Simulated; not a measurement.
## NbB2/AlN/Cd: conductance for both polarities

Wanted: the change of resistance of NbB2/AlN/Cd with the barrier's polarity. The lower electrode is NbB2 AlB2(0001), the upper one Cd hcp(0001); the barrier is AlN wurtzite(0001) (whole bilayers). In the first transport cell, after relaxation, the nearest pair of electrode and barrier is Nb–N at 2.61 Å, at a slant, at the lower face and Cd–Al at 3.12 Å, at a slant, at the upper one. All share a net of side 3.12 Å, which strains the lower electrode by +0.3 %, the upper one by +3.0 % and the barrier by -0.3 %, against typed lattice constants near PBE's. The first steps treat the bulk electrodes alone.

Program: an electronic-structure code. Level of theory: PBE DFT, plane waves, PAW files, in the first sound run; inputs show where later runs differ. Results are calculated unless marked as measured.

## 1. Set-up

Symmetry: P6/mmm, No. 191, hexagonal system. Conventional cell: a = 3.120 Å, b = 3.120 Å, c = 3.313 Å, α = 90.00°, β = 90.00°, γ = 120.00°. Nearest to Nb lie 12 B at 2.45 Å. Nearest to B lie 3 B at 1.80 Å and 6 Nb at 2.45 Å. Farther neighbours are not listed.

## 2. The strained electrode, 3 atoms, electrode NbB2 AlB2(0001)

The electrode is held to the junction's net and relaxed along the normal; its spacing is used for the ideal lead layers.

The input, input.yaml:

```yaml
crystal:
  lattice:
    - [3.12, 0.0, 0.0]
    - [-1.56, 2.7019992598, 0.0]
    - [0.0, 0.0, 3.3125273312]
  atoms:
    - { symbol: Nb, position: [0.0, 0.0, 0.0] }
    - { symbol: B, position: [0.3333333333, 0.6666666667, 0.5] }
    - { symbol: B, position: [0.6666666667, 0.3333333333, 0.5] }
kpoints:
  mp_grid: { grid: [12, 12, 9] }
scf:
  occupations: { method: fermi_dirac, width: 0.1 }
  max_iter: 150
hamiltonian:
  xc: pbe
relax:
  f_tol: 0.01
  max_steps: 40
  cell: { fix: [a, b, angles] }
```

On the command line:

```
$ dft run input.yaml --threads 4 --pin off --max-ram 10240MiB --backend cpu --events-out ev --progress --plain --runs-dir out
```

Numbers of over 12 decimals in the logs are rounded to 6 here.

The log of the run:

```text
Engine: dft, aarch64-unknown-linux-gnu
Pseudopotentials: kind: paw
Pseudopotential: Nb, paw, valence charge 13, recommended cutoff 420 eV (normal), Nb.paw
Pseudopotential: B, paw, valence charge 3, recommended cutoff 420 eV (normal), B.paw
Functional definition: PBE
  parameter kappa = 0.804
  parameter beta = 0.066725
  exchange = pbe_x(kappa = kappa, mu = beta*pi^2/3)
  correlation = pbe_c(beta = beta)
Crystal: 3 atoms, lattice volume = 27.925 Å³
Basis set: ecut = 420 eV, 551 PW (Γ), exchange–correlation on 48×48×48 points (8 copies of the dense FFT grid, shifted against one another)
Bands: 14, of which v1, the nominal top of the filled ones, is band 10 counted from 1 (9 counted from 0)
Symmetry: 24 space group operations
Space group: P6/mmm (ITA 191), of the structure as read, at distance tolerance 3.0e-5 Å
k-points: 95 of 1296
Non-local potential: Nb, projectors of the file, l = 0: 3, l = 1: 2, l = 2: 2, l = 3: 1
Non-local potential: B, projectors of the file, l = 0: 2, l = 1: 2, l = 2: 1
PAW form: soft (Blöchl's): semilocal exchange-correlation on the pseudo side does not see the compensation charge
PAW one-centre angular grid: Nb, 590 points (default); XC on 64 Gauss nodes
PAW one-centre angular grid: B, 110 points (default); XC on 64 Gauss nodes
Initial density: superposition of atomic densities (neutral atoms: chi_scale 0, normalization atom), corrected by the library's trained network
Initial wavefunctions: pseudopotential atomic-orbital guess
Functional: x = pbe(κ = 0.804, μ = 0.219515), c = pbe(β = 0.066725)
SCF iter   1: F=—  HF=-4866.322693 eV  |F-HF|=—  |Δ(HF+E_count)|=         —  Δρ=1.39e-3  dr2=2.92e-4  ethr=1.77e-3  ⟨swp⟩=5.1  Hψ=7081  notcnv=0
preconditioner: auto → none  [metal: Δε(μ)=0.041 eV  Ē_g=9.277 eV  σ=0.100 eV  W_gap=0.10  n_scr=8 (ndim 8)  ℏωp=23.3 eV  f_vac=0.000  D(μ)=1.07/eV (n_scr^D=8)  sad-step TF]
SCF iter   2: F=—  HF=-4866.322461 eV  |F-HF|=—  |Δ(HF+E_count)|=   2.32e-4  Δρ=8.22e-4  dr2=1.33e-4  ethr=1.54e-6  ⟨swp⟩=2.0  Hψ=2449  notcnv=0
SCF iter   3: F=—  HF=-4866.322470 eV  |F-HF|=—  |Δ(HF+E_count)|=   8.72e-6  Δρ=2.82e-4  dr2=1.34e-5  ethr=7.03e-7  ⟨swp⟩=2.0  Hψ=2144  notcnv=0
SCF iter   4: F=—  HF=-4866.322465 eV  |F-HF|=—  |Δ(HF+E_count)|=   4.63e-6  Δρ=9.55e-5  dr2=1.21e-6  ethr=7.04e-8  ⟨swp⟩=2.2  Hψ=2148  notcnv=0
SCF iter   5: F=—  HF=-4866.322465 eV  |F-HF|=—  |Δ(HF+E_count)|=   4.03e-7  Δρ=3.30e-5  dr2=1.72e-7  ethr=6.37e-9  ⟨swp⟩=2.0  Hψ=2240  notcnv=0
SCF iter   6: F=-4866.322465 eV  HF=-4866.322465 eV  |F-HF|=1.08e-8  |Δ(HF+E_count)|=   7.29e-8  Δρ=1.07e-5  dr2=1.53e-8  ethr=5.26e-10  ⟨swp⟩=4.0  Hψ=3947  notcnv=0
SCF 1 converged in 6 iterations: F = -4866.322465 eV  dr2 = 1.53e-8
  greatest PAW one-centre occupation: 0.998 electrons in one spin orbital (limit 2), on the Nb atom at site 0 (counted from 0), in its partial waves of l = 0
relax step   1: F+E_penalty+E_count = -4866.32246455 eV  Δ(F+E_penalty+E_count) = +0.000e0 eV  max|allowed force component| = 4.009e-16 eV/Å  Δτ_max = 0.0000 Å  P = -0.856 GPa  Ω = 27.925 Å³  fix = [a, b, alpha, beta, gamma]  reactions: a -1.837, b -1.837 GPa  (6 SCF iters, dr2 threshold 1.00e-7 eV, accepted)
Crystal: 3 atoms, lattice volume = 28.019 Å³
Initial density: handed on by an earlier stage of this run
Initial wavefunctions: those handed on with the density
iter 1 solved again at ethr=6.90e-7 eV; its pass at ethr=3.10e-3 eV (dr2=1.31e-4 eV) is discarded
SCF iter   1: F=—  HF=-4866.322598 eV  |F-HF|=—  |Δ(HF+E_count)|=         —  Δρ=5.10e-4  dr2=1.39e-4  ethr=6.90e-7  ⟨swp⟩=2.0  Hψ=8140  notcnv=0
preconditioner: auto → none  [metal: Δε(μ)=0.026 eV  Ē_g=9.247 eV  σ=0.100 eV  W_gap=0.06  n_scr=8 (ndim 8)  ℏωp=23.3 eV  f_vac=0.000  D(μ)=1.07/eV (n_scr^D=8)]
SCF iter   2: F=—  HF=-4866.322566 eV  |F-HF|=—  |Δ(HF+E_count)|=   3.18e-5  Δρ=1.99e-4  dr2=1.54e-5  ethr=6.90e-7  ⟨swp⟩=2.2  Hψ=1672  notcnv=0
SCF iter   3: F=—  HF=-4866.322562 eV  |F-HF|=—  |Δ(HF+E_count)|=   3.63e-6  Δρ=4.78e-5  dr2=5.27e-7  ethr=8.12e-8  ⟨swp⟩=2.1  Hψ=1607  notcnv=0
iter 4 did not close the SCF: its close was put off for the readings that it lacked (scf_convergence_deferred on its scf_iter line)
SCF iter   4: F=-4866.322562 eV  HF=-4866.322562 eV  |F-HF|=6.20e-10  |Δ(HF+E_count)|=   6.69e-8  Δρ=8.11e-6  dr2=8.43e-9  ethr=2.77e-9  ⟨swp⟩=2.2  Hψ=1824  notcnv=0
iter 5 did not close the SCF: its close was put off for the readings that it lacked (scf_convergence_deferred on its scf_iter line)
SCF iter   5: F=-4866.322562 eV  HF=-4866.322562 eV  |F-HF|=4.55e-11  |Δ(HF+E_count)|=   1.68e-9  Δρ=1.16e-6  dr2=1.99e-10  ethr=4.44e-11  ⟨swp⟩=2.3  Hψ=2175  notcnv=0
SCF iter   6: F=-4866.322562 eV  HF=-4866.322562 eV  |F-HF|=1.82e-12  |Δ(HF+E_count)|=  4.00e-11  Δρ=1.46e-7  dr2=4.17e-12  ethr=1.05e-12  ⟨swp⟩=1.0  Hψ=3669  notcnv=0
SCF 2 converged in 6 iterations: F = -4866.322562 eV  dr2 = 4.17e-12
relax step   2: F+E_penalty+E_count = -4866.32256208 eV  Δ(F+E_penalty+E_count) = -9.754e-5 eV  max|allowed force component| = 4.934e-17 eV/Å  Δτ_max = 0.0000 Å  P = -1.754 GPa  Ω = 28.019 Å³  energy of the carried Pulay correction = -1.168e-4 eV  fix = [a, b, alpha, beta, gamma]  reactions: a -2.445, b -2.445 GPa  (6 SCF iters, dr2 threshold 3.00e-7 eV, accepted)
Crystal: 3 atoms, lattice volume = 27.996 Å³
iter 1 solved again at ethr=4.42e-8 eV; its pass at ethr=3.10e-3 eV (dr2=8.40e-6 eV) is discarded
SCF iter   1: F=—  HF=-4866.322621 eV  |F-HF|=—  |Δ(HF+E_count)|=         —  Δρ=1.29e-4  dr2=8.79e-6  ethr=4.42e-8  ⟨swp⟩=2.0  Hψ=8090  notcnv=0
preconditioner: auto → none  [metal: Δε(μ)=0.028 eV  Ē_g=9.258 eV  σ=0.100 eV  W_gap=0.07  n_scr=8 (ndim 8)  ℏωp=23.3 eV  f_vac=0.000  D(μ)=1.07/eV (n_scr^D=8)]
SCF iter   2: F=—  HF=-4866.322619 eV  |F-HF|=—  |Δ(HF+E_count)|=   1.59e-6  Δρ=5.05e-5  dr2=9.83e-7  ethr=4.42e-8  ⟨swp⟩=2.2  Hψ=1672  notcnv=0
iter 3 did not close the SCF: its close was put off for the readings that it lacked (scf_convergence_deferred on its scf_iter line)
SCF iter   3: F=-4866.322619 eV  HF=-4866.322619 eV  |F-HF|=1.57e-8  |Δ(HF+E_count)|=   2.31e-7  Δρ=1.20e-5  dr2=3.28e-8  ethr=5.17e-9  ⟨swp⟩=2.1  Hψ=1597  notcnv=0
iter 4 did not close the SCF: its close was put off for the readings that it lacked (scf_convergence_deferred on its scf_iter line)
SCF iter   4: F=-4866.322619 eV  HF=-4866.322619 eV  |F-HF|=4.64e-11  |Δ(HF+E_count)|=   4.13e-9  Δρ=2.03e-6  dr2=5.14e-10  ethr=1.73e-10  ⟨swp⟩=2.2  Hψ=1809  notcnv=0
iter 5 did not close the SCF: its close was put off for the readings that it lacked (scf_convergence_deferred on its scf_iter line)
SCF iter   5: F=-4866.322619 eV  HF=-4866.322619 eV  |F-HF|=1.82e-12  |Δ(HF+E_count)|=  1.15e-10  Δρ=2.87e-7  dr2=1.22e-11  ethr=2.71e-12  ⟨swp⟩=2.3  Hψ=2175  notcnv=0
SCF iter   6: F=-4866.322619 eV  HF=-4866.322619 eV  |F-HF|=9.09e-13  |Δ(HF+E_count)|=  2.73e-12  Δρ=3.73e-8  dr2=2.51e-13  ethr=1.00e-12  ⟨swp⟩=1.0  Hψ=3040  notcnv=0
SCF 3 converged in 6 iterations: F = -4866.322619 eV  dr2 = 2.51e-13
relax step   3: F+E_penalty+E_count = -4866.32261911 eV  Δ(F+E_penalty+E_count) = -5.703e-5 eV  max|allowed force component| = 4.441e-16 eV/Å  Δτ_max = 0.0000 Å  P = -1.530 GPa  Ω = 27.996 Å³  energy of the carried Pulay correction = -8.744e-5 eV  fix = [a, b, alpha, beta, gamma]  reactions: a -2.293, b -2.293 GPa  (6 SCF iters, dr2 threshold 3.00e-7 eV, accepted)
Initial wavefunctions: pseudopotential atomic-orbital guess (no wavefunctions were taken with the density)
iter 1 solved again at ethr=2.12e-8 eV; its pass at ethr=3.10e-3 eV (dr2=4.02e-6 eV) is discarded
SCF iter   1: F=—  HF=-4866.322727 eV  |F-HF|=—  |Δ(HF+E_count)|=         —  Δρ=1.93e-5  dr2=4.33e-9  ethr=2.12e-8  ⟨swp⟩=3.0  Hψ=10611  notcnv=0
preconditioner: auto → none  [metal: Δε(μ)=0.029 eV  Ē_g=9.258 eV  σ=0.100 eV  W_gap=0.07  n_scr=8 (ndim 8)  ℏωp=23.3 eV  f_vac=0.000  D(μ)=1.07/eV (n_scr^D=8)]
SCF iter   2: F=—  HF=-4866.322727 eV  |F-HF|=—  |Δ(HF+E_count)|=   5.42e-7  Δρ=9.72e-6  dr2=1.07e-9  ethr=2.28e-11  ⟨swp⟩=2.1  Hψ=2172  notcnv=0
iter 3 did not close the SCF: its close was put off for the readings that it lacked (scf_convergence_deferred on its scf_iter line)
SCF iter   3: F=-4866.322728 eV  HF=-4866.322728 eV  |F-HF|=7.28e-12  |Δ(HF+E_count)|=   3.67e-8  Δρ=3.28e-7  dr2=2.47e-11  ethr=5.61e-12  ⟨swp⟩=2.1  Hψ=1892  notcnv=0
iter 4 did not close the SCF: its close was put off for the readings that it lacked (scf_convergence_deferred on its scf_iter line)
SCF iter   4: F=-4866.322728 eV  HF=-4866.322728 eV  |F-HF|=9.09e-13  |Δ(HF+E_count)|=  3.64e-12  Δρ=6.73e-8  dr2=6.38e-13  ethr=1.00e-12  ⟨swp⟩=1.0  Hψ=1330  notcnv=0
iter 5 did not close the SCF: its close was put off for the readings that it lacked (scf_convergence_deferred on its scf_iter line)
SCF iter   5: F=-4866.322728 eV  HF=-4866.322728 eV  |F-HF|=2.73e-12  |Δ(HF+E_count)|=  2.73e-12  Δρ=8.59e-9  dr2=1.54e-14  ethr=1.00e-12  ⟨swp⟩=1.0  Hψ=1330  notcnv=0
iter 6 did not close the SCF: its close was put off for the readings that it lacked (scf_convergence_deferred on its scf_iter line)
SCF iter   6: F=-4866.322728 eV  HF=-4866.322728 eV  |F-HF|=1.82e-12  |Δ(HF+E_count)|=  3.64e-12  Δρ=2.77e-9  dr2=6.84e-16  ethr=1.00e-12  ⟨swp⟩=1.0  Hψ=1330  notcnv=0
SCF iter   7: F=-4866.322728 eV  HF=-4866.322728 eV  |F-HF|=1.82e-12  |Δ(HF+E_count)|=  1.82e-12  Δρ=5.32e-10  dr2=5.40e-17  ethr=1.00e-12  ⟨swp⟩=2.0  Hψ=3450  notcnv=0
SCF 4 converged in 7 iterations: F = -4866.322728 eV  dr2 = 5.40e-17
relax step   4: F+E_penalty+E_count = -4866.32272752 eV  Δ(F+E_penalty+E_count) = -1.084e-4 eV  max|allowed force component| = 4.009e-16 eV/Å  Δτ_max = 0.0000 Å  P = -1.525 GPa  Ω = 27.996 Å³  fix = [a, b, alpha, beta, gamma]  reactions: a -2.291, b -2.291 GPa  stress off target by 4.94e-3 GPa on what of the cell is left free  SCF on the basis re-selected at this cell (its energy is not comparable with the rows above)  (7 SCF iters)
basis re-selected at this cell: Δ(F+E_penalty+E_count) = -1.084e-4 eV, ΔP = +0.004 GPa vs the last step (what re-selecting the basis moved, of the pressure what is left beyond the Pulay correction that the steps carried, after the strain that the cell walked since its last selection, with what the two solves' SCF thresholds leave and, on support functions, any second-order correction that the steps lacked; it is no m [...]
SCF converged after 7 iterations
Free energy (F): -4866.322728 eV
Harris-Foulkes:  -4866.322728 eV  (|F-HF|=1.82e-12)
Internal energy: -4866.288760 eV  (E = F + TS)
E sigma→0 (E₀):  -4866.305744 eV
Entropy (-TS):   -0.033967 eV (-11.322 meV/atom)
Fermi energy:    18.246347 eV
--- Per-component energies (eV) ---
  E_band       = -23.000101
  E_kinetic    = 496.423417
  E_local      = -714.770935  (includes V_loc(G=0)·N_el)
  E_nonlocal   = 140.454409
  E_hartree    = 229.943279
  E_xc         = -242.302979
  E_vxc        = -292.672390  (∫ρ·V_xc dr)
  E_paw        = -3230.263591  (= ΣΔE_a)
  E_vpaw       = -112.321162  (= ΣTr[D̂ρ^β])
  E_aug_tail   = 0.000003  (compensation charges beyond the density's cutoff)
  E_ewald      = -1545.772362
  E_smearing   = -0.033967  (= −TS)
  E_closure    = 0.000000  (closes the sum)
  Σ components = -4866.322728   (vs F -4866.322728, Δ=0.00e0)
--- Forces (eV/Å), atoms counted from 1 ---
  atom   1  Nb    -0.00000000     0.00000000     0.00000000
  atom   2  B      0.00000000     0.00000000     0.00000000
  atom   3  B     -0.00000000    -0.00000000     0.00000000
  max |Σ_I F_I| component: 1.85e-17 eV/Å
--- Stress (GPa, compression-positive) ---
       -2.290682      -0.000000       0.000000
       -0.000000      -2.290682       0.000000
        0.000000       0.000000       0.004940
  P = ⅓ Tr σ = -1.5255 GPa (-15.255 kbar)
--- Relaxed structure (3 steps of the walk, 3 accepted, 1 SCFs on fresh bases) ---
  F+E_penalty+E_count = -4866.32272752 eV   max|allowed force component| = 4.009e-16 eV/Å   (the final SCF, on the basis selected at the relaxed cell)
  cell:  # Å, volume = 27.9958 Å³
    - [3.120000, 0, 0.0]
    - [-1.560000, 2.701999, 0.0]
    - [0.0, 0.0, 3.320880]
  atoms:
    - { symbol: Nb, position: [0, 0, 0.0] }
    - { symbol: B, position: [0.333333, 0.666667, 0.5] }
    - { symbol: B, position: [0.666667, 0.333333, 0.5] }
```

Run time: 2.9 s. Hardware: 4 threads of Arm Neoverse V2, shared host; peak memory 0.34 GiB; 8.2 s of CPU time.

The steps of the relaxation:

| step | energy less that of the first step (eV) | largest force component (eV/Å) | pressure (GPa) | volume (Å³) |
| --- | --- | --- | --- | --- |
| 1 | 0.0000 | 0.0000 | -0.86 | 27.93 |
| 2 | -0.0001 | 0.0000 | -1.75 | 28.02 |
| 3 | -0.0002 | 0.0000 | -1.53 | 28.00 |
| 4* | -0.0003 | 0.0000 | -1.53 | 28.00 |

Relaxation steps marked * repeat the geometry before them on a plane-wave basis chosen anew for their cell, so energy and pressure can jump there.

Forces are held to the 24 operations that the run works with; a distortion that breaks them can't arise in this run.

| conventional cell, symmetrised | before | after | change |
| --- | --- | --- | --- |
| a (Å) | 3.120 | 3.120 | -0.0 % |
| b (Å) | 3.120 | 3.120 | -0.0 % |
| c (Å) | 3.313 | 3.321 | +0.3 % |
| volume (Å³/atom) | 9.31 | 9.33 | +0.3 % |

Final coordinates:

```xyz
3
Lattice="3.1200 0.0000 0.0000 -1.5600 2.7020 0.0000 0.0000 0.0000 3.3209" Properties=species:S:1:pos:R:3 pbc="T T T"
Nb    0.0000    0.0000    0.0000
B     0.0000    1.8013    1.6604
B     1.5600    0.9007    1.6604
```

This step gave:

- free energy: -4866.3227 eV
- Fermi energy: 18.25 eV
- pressure: -1.525 GPa

(Part 1 of 6 ends here.)

[Logs are printed without paths, hosts, clocks, repeated set-up lines and the standing remarks that a program may print on its own settings, such as how far it seeks lower states.]

[Hosts, paths, dates, database ids (printed as entryN), source tags and the programs' standing remarks are cut or masked in the printed files.]
